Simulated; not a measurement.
# Simulated STM of Hf2CS2 MXene, 3 layers, AB, part 3 of 3

What would an STM show on Hf2CS2 MXene, 3 layers, AB at several biases?

Plane-wave DFT, PBE-D4, built-in PAW (the session's first sound run).

So far. Step 2 (Relaxation): The lattice constant a goes from 3.289 to 3.417 Å. Step 3 (Images and spectra): Over the biases and setpoints the corrugation runs from 0.040 to 0.55 Å.

### Step 4. Varying the input

Level of this step: plane-wave DFT, PBE-D4, built-in PAW; Tersoff-Hamann images.

A run with a changed input: it repeats the earlier run that gave the images with kpoints.mp_grid.grid from [24, 24, 1] to [5, 5, 1]; its output block differs too.

input.yaml

```yaml
crystal:
  lattice:
    - [3.4166463239, 0.0, 0.0]
    - [-1.7083231619, 2.9589025122, 0.0]
    - [0.0, 0.0, 40.3054230165]
  atoms:
    - { symbol: S, position: [0.3333333333, 0.6666666667, 0.2108897355] }
    - { symbol: Hf, position: [0.6666666667, 0.3333333333, 0.2495209064] }
    - { symbol: C, position: [0.0, 0.0, 0.28217944] }
    - { symbol: Hf, position: [0.3333333333, 0.6666666667, 0.3147909986] }
    - { symbol: S, position: [0.6666666667, 0.3333333333, 0.3533811006] }
    - { symbol: S, position: [0.6666666667, 0.3333333333, 0.4356942911] }
    - { symbol: Hf, position: [0.0, 0.0, 0.4741606002] }
    - { symbol: C, position: [0.3333333333, 0.6666666667, 0.5067833135] }
    - { symbol: Hf, position: [0.6666666667, 0.3333333333, 0.5393619246] }
    - { symbol: S, position: [0.0, 0.0, 0.5778797181] }
    - { symbol: S, position: [0.3333333333, 0.6666666667, 0.6466867128] }
    - { symbol: Hf, position: [0.6666666667, 0.3333333333, 0.6852832146] }
    - { symbol: C, position: [0.0, 0.0, 0.7178499961] }
    - { symbol: Hf, position: [0.3333333333, 0.6666666667, 0.7505055499] }
    - { symbol: S, position: [0.6666666667, 0.3333333333, 0.7891102645] }
kpoints:
  mp_grid: { grid: [5, 5, 1] }
hamiltonian:
  xc: pbe
  dispersion: d4
scf:
  occupations: { method: fermi_dirac, width: 0.05 }
  convergence: { dr2_threshold: 1.0e-09 }
  n_extra_bands: 24
efield:
  axis: 3
  dipole_correction: true
  ramp_position: 0.97
  ramp_width: 0.06
output:
  band_densities: [{ e_range: [-2.0, 0] }, { e_range: [0, 2.0] }]
  write_potential: true
  write_density: true
  volumetric_format: npy
```

The run is started by

```sh
dft run input.yaml --threads 4 --pin off --max-ram 6144MiB --backend cpu --events-out ev --progress --plain --runs-dir out
```

Numbers of over 12 decimals in the logs are rounded to 6 here.

Log:

```text
[...]
Crystal: 15 atoms, lattice volume = 407.469 Å³
Basis set: ecut = 420 eV, 7959 PW (Γ)
Bands: 126, of which v1, the nominal top of the filled ones, is band 102 counted from 1 (101 counted from 0)
Symmetry: 6 space group operations
[...]
k-points: 5 of 25 (time reversal used)
[...]
SCF iter   1: F=—  HF=-100515.176230 eV  |F-HF|=—  |Δ(HF+E_count)|=         —  Δρ=2.29e-3  dr2=8.06e-2  ethr=1.77e-3  p=0.000 e·Å  D=6.79e-5 V/Å  ΔV_dip=-0.00 eV  dr2_dipole=7.93e-3  V_vac-E_F(+/−)=6.34/6.35 eV  ⟨swp⟩=6.6  Hψ=2364  notcnv=0  defer=50
[...]
SCF iter  11: F=-100515.188652 eV  HF=-100515.188652 eV  |F-HF|=4.37e-11  |Δ(HF+E_count)|=  4.37e-11  Δρ=1.18e-7  dr2=5.67e-11  ethr=1.00e-12  p=-0.000 e·Å  D=-7.65e-5 V/Å  ΔV_dip=0.00 eV  dr2_dipole=1.74e-11  V_vac-E_F(+/−)=6.31/6.31 eV  ⟨swp⟩=3.0  Hψ=1463  notcnv=0
SCF 1 converged in 11 iterations: F = -100515.188652 eV  dr2 = 5.67e-11
[...]
SCF converged after 11 iterations
Free energy (F): -100515.188652 eV
[...]
Internal energy: -100515.160258 eV  (E = F + TS)
E sigma→0 (E₀):  -100515.174455 eV
Entropy (-TS):   -0.028394 eV (-1.893 meV/atom)
Fermi energy:    6.063634 eV
Dipole field:    D = -0.000073 V/Å  (p = -0.000163 e·Å, saw-weighted, corrected)
Work function:   Φ+ = 6.3097 eV   Φ− = 6.3068 eV
[...]
--- Band table (eV; the first three rows and the last of 5) ---
  k-point 0: bands = [... 98 lower, 6.6734, 6.6734, 6.6979, 6.6979, 7.8035, 7.8035, 7.8242, 7.8242, ... 20 higher]
  k-point 1: bands = [... 98 lower, 5.6846, 5.6864, 5.7040, 5.8850, 6.9491, 7.0213, 7.0960, 8.8612, ... 20 higher]
  k-point 2: bands = [... 98 lower, 5.3294, 5.4358, 5.5356, 5.5638, 5.9516, 6.1164, 6.2461, 9.0159, ... 20 higher]
  k-point 4: bands = [... 98 lower, 4.1752, 4.5486, 4.6766, 4.8349, 7.5435, 7.6754, 7.7847, 9.8960, ... 20 higher]
--- Band densities, each state counted as filled ---
  window                                       electrons  max residual (eV)  cut levels
  e_range: [-2, 0]                             18.880000             2.3e-6           0
  e_range: [0, 2]                               6.400000             2.4e-4           0
```

Elapsed: 14 s, on 4 threads of Arm Neoverse V1, shared host; peak memory 1.2 GiB.

```tsv
quantity	this run	earlier run	difference
work function, upper face (eV)	6.310	6.129	0.18
dipole along the normal (e·Å)	-1.63e-4	4.65e-4	-6.3e-4
decay constant at -2 V (Å⁻¹)	1.472	1.451	0.021
corrugation at -2 V, setpoint from 3 Å (Å)	0.4639	0.5089	-0.045
decay constant at +2 V (Å⁻¹)	1.261	1.226	0.035
corrugation at +2 V, setpoint from 3 Å (Å)	0.4299	0.4401	-0.010
```

What moves beyond 0.01 in its unit (for the dipole 0.5 % and 5e-5 e·Å, for corrugations under 0.1 Å a tenth of their size): work function, upper face (+0.181 eV), dipole along the normal (-0.000629 e·Å), corrugation at -2 V, setpoint from 3 Å (-0.045 Å), decay constant at +2 V (+0.035 Å⁻¹) and decay constant at -2 V (+0.0212 Å⁻¹), among others.

The change shows in the results, which are not taken further.

### Step 5. A changed input: efield.amplitude = 0.1

Another changed input: it repeats the earlier run that gave the images with efield.amplitude to 0.1; its output block differs too.

Changes to input.yaml since step 4:

```diff
@@ -22,3 +22,3 @@
 kpoints:
-  mp_grid: { grid: [5, 5, 1] }
+  mp_grid: { grid: [24, 24, 1] }
 hamiltonian:
@@ -35,2 +35,3 @@
   ramp_width: 0.06
+  amplitude: 0.1
 output:
```

Log:

```text
[...]
Crystal: 15 atoms, lattice volume = 407.469 Å³
Basis set: ecut = 420 eV, 7959 PW (Γ)
Bands: 126, of which v1, the nominal top of the filled ones, is band 102 counted from 1 (101 counted from 0)
Symmetry: 6 space group operations
[...]
k-points: 61 of 576 (time reversal used)
[...]
SCF iter   1: F=—  HF=-100524.264568 eV  |F-HF|=—  |Δ(HF+E_count)|=         —  Δρ=7.44e-2  dr2=3.75e1  ethr=3.10e-3  p=0.142 e·Å  D=6.31e-2 V/Å  ΔV_dip=-2.54 eV  dr2_dipole=3.79e-3  V_vac-E_F(+/−)=8.53/7.36 eV  ⟨swp⟩=6.9  Hψ=30229  notcnv=0  defer=488
[...]
SCF iter  13: F=-100515.331267 eV  HF=-100515.331267 eV  |F-HF|=5.97e-10  |Δ(HF+E_count)|=  2.33e-10  Δρ=2.81e-7  dr2=7.02e-10  ethr=1.00e-12  p=0.141 e·Å  D=6.25e-2 V/Å  ΔV_dip=-2.52 eV  dr2_dipole=2.40e-10  V_vac-E_F(+/−)=6.70/5.50 eV  ⟨swp⟩=14.7  Hψ=36515  notcnv=0
SCF 1 converged in 13 iterations: F = -100515.331267 eV  dr2 = 7.02e-10
[...]
SCF converged after 13 iterations
Free energy (F): -100515.331267 eV
[...]
Internal energy: -100515.306909 eV  (E = F + TS)
E sigma→0 (E₀):  -100515.319088 eV
Entropy (-TS):   -0.024358 eV (-1.624 meV/atom)
Fermi energy:    6.232136 eV
Dipole field:    D = 0.062482 V/Å  (p = 0.140698 e·Å, saw-weighted, corrected)
Work function:   not extracted (applied field tilts the vacuum); planar V_es + V_field profile in the machine report
[...]
--- Band table (eV; the first three rows and the last of 61) ---
  k-point 0: bands = [... 98 lower, 6.6726, 6.6726, 6.6945, 6.6945, 7.7958, 7.7958, 7.8244, 7.8244, ... 20 higher]
  k-point 1: bands = [... 98 lower, 6.4665, 6.4836, 6.5606, 6.5812, 7.8105, 7.8369, 7.8444, 7.9056, ... 20 higher]
  k-point 2: bands = [... 98 lower, 6.2405, 6.2774, 6.3172, 6.3366, 7.6902, 7.7339, 7.7481, 8.1432, ... 20 higher]
  k-point 60: bands = [... 98 lower, 4.1276, 4.1295, 4.1392, 4.4997, 9.0140, 9.0254, 9.0275, 9.1166, ... 20 higher]
--- Band densities, each state counted as filled ---
  window                                       electrons  max residual (eV)  cut levels
  e_range: [-2, 0]                             17.142361             5.1e-6           0
  e_range: [0, 2]                               6.444444             4.9e-4           0
```

Wall time 3.4 min (4 threads); peak memory 3.4 GiB.

Numbers from this step:

- energy at zero smearing: -100515.3191 eV
- dipole along the normal: 0.1407 e·Å
- decay constant at -2 V: 1.485 Å⁻¹
- decay constant at +2 V: 1.268 Å⁻¹

Tip height over the top atom over a1 and a2. Constant current at the density 7.609e-05 e/Å^3, sample bias -2 V.

Ten even steps from '0' (2.70 Å) to '9' (3.21 Å):
```
222233445555555544332222
222333344444444433332222
223333333333333333332222
333322222222222223333333
433322211111122233344444
443322110001122334455555
544321100001123445556655
554321000001234556666666
654321000012345667777776
654321000123456777888777
654321111234567788888877
654321112345678889998887
654322223456788999999887
654322234567889999999887
654322345677899999999877
543323345678899999998876
543333456778999999998776
433333456788999999988765
433334556788999999887655
322234566788899988876654
222234566778888887766543
222234556777888777655432
222234556677777766554322
122234455666666655443222
```
Columns: a1 from 0 to 0.958; rows upwards: a2 from 0 to 0.958.

Tip height over the top atom over a1 and a2. Constant current at the density 5.585e-05 e/Å^3, sample bias +2 V.

Values in Å, 12 rows by 16 columns, each cell a mean:
```
2.94 2.94 2.94 2.94 2.95 2.95 2.95 2.95 2.95 2.95 2.95 2.95 2.94 2.94 2.95 2.94
2.95 2.94 2.92 2.90 2.88 2.87 2.86 2.86 2.87 2.88 2.90 2.92 2.94 2.95 2.96 2.96
2.97 2.94 2.90 2.86 2.82 2.79 2.78 2.79 2.82 2.86 2.90 2.94 2.97 2.99 2.99 2.99
2.98 2.94 2.88 2.82 2.76 2.74 2.74 2.78 2.85 2.90 2.96 2.99 3.03 3.04 3.03 3.02
2.99 2.94 2.87 2.81 2.76 2.75 2.79 2.85 2.92 2.98 3.03 3.06 3.08 3.08 3.07 3.04
3.00 2.94 2.87 2.82 2.80 2.82 2.88 2.94 3.01 3.05 3.09 3.12 3.12 3.12 3.09 3.06
3.00 2.94 2.88 2.86 2.86 2.90 2.96 3.02 3.07 3.11 3.14 3.15 3.15 3.13 3.10 3.06
2.99 2.94 2.90 2.90 2.93 2.97 3.03 3.07 3.12 3.14 3.16 3.16 3.15 3.13 3.09 3.05
2.97 2.94 2.93 2.94 2.98 3.02 3.07 3.10 3.14 3.15 3.16 3.15 3.13 3.11 3.06 3.02
2.96 2.94 2.95 2.97 3.01 3.04 3.08 3.11 3.13 3.14 3.13 3.12 3.10 3.07 3.03 2.99
2.95 2.95 2.96 2.98 3.01 3.04 3.06 3.08 3.09 3.09 3.09 3.07 3.05 3.02 2.99 2.96
2.94 2.95 2.96 2.97 2.99 3.00 3.02 3.03 3.03 3.03 3.02 3.01 2.99 2.97 2.96 2.95
```
Columns: a1 from 0 to 0.958; rows upwards: a2 from 0 to 0.958.

```tsv
quantity	this run	earlier run	difference
dipole along the normal (e·Å)	0.1407	4.65e-4	0.14
decay constant at -2 V (Å⁻¹)	1.485	1.451	0.035
corrugation at -2 V, setpoint from 3 Å (Å)	0.5062	0.5089	-0.0028
decay constant at +2 V (Å⁻¹)	1.268	1.226	0.042
corrugation at +2 V, setpoint from 3 Å (Å)	0.4392	0.4401	-9.1e-4
```

The applied field differs between the two, so the dipoles differ in any case.

Besides the dipole, what moves beyond 0.01 in its unit (for the dipole 0.5 % and 5e-5 e·Å, for corrugations under 0.1 Å a tenth of their size): decay constant at +2 V (+0.0419 Å⁻¹) and decay constant at -2 V (+0.0346 Å⁻¹).

### Step 6. Summary of results

```yaml
work_function: 6.13 eV
filled_states_sample_bias_minus_0p8_v_setpoint_the_mean_density_at_3_a: corrugation 0.36 Å, highest over S
filled_states_sample_bias_minus_0p8_v_setpoint_the_mean_density_at_5_a: corrugation 0.057 Å, highest over S
filled_states_sample_bias_minus_2_v_setpoint_the_mean_density_at_3_a: corrugation 0.51 Å, highest over S
filled_states_sample_bias_minus_2_v_setpoint_the_mean_density_at_5_a: corrugation 0.11 Å, highest over S
filled_states_sample_bias_minus_3_v_setpoint_the_mean_density_at_3_a: corrugation 0.45 Å, highest over S
filled_states_sample_bias_minus_3_v_setpoint_the_mean_density_at_5_a: corrugation 0.11 Å, highest over S
empty_states_sample_bias_plus_0p8_v_setpoint_the_mean_density_at_3_a: corrugation 0.55 Å, highest over S
empty_states_sample_bias_plus_0p8_v_setpoint_the_mean_density_at_5_a: corrugation 0.13 Å, highest over S
empty_states_sample_bias_plus_2_v_setpoint_the_mean_density_at_3_a: corrugation 0.44 Å, highest over S
empty_states_sample_bias_plus_2_v_setpoint_the_mean_density_at_5_a: corrugation 0.077 Å, highest over S
empty_states_sample_bias_plus_3_v_setpoint_the_mean_density_at_3_a: corrugation 0.33 Å, highest over S
empty_states_sample_bias_plus_3_v_setpoint_the_mean_density_at_5_a: corrugation 0.040 Å, highest over S
```

In words: The bright spots lie over S in the filled states and over S in the empty states, with corrugations from 0.040 to 0.55 Å. Between 3 and 5 Å the density falls as exp(−2κz) with κ from 1.08 to 1.51 Å⁻¹, so the current drops by a factor of 8.7 to 20 per ångström. The Tersoff-Hamann model takes an s-wave tip and leaves out forces between tip and sample. The main runs have no spin polarisation; a magnetic state could lie lower and would change these results. Spin-orbit coupling is left out, which matters for the bands of elements this heavy. The MXene's terminations sit over the metal atoms of its far layer; the site over carbon or nitrogen, which some compounds prefer, was not run.

[Logs are printed without paths, hosts, clocks, repeated set-up lines and the standing remarks that a program may print on its own settings, such as how far it seeks lower states.]

[Hosts, paths, dates, database ids (printed as entryN), source tags and the programs' standing remarks are cut or masked in the printed files.]
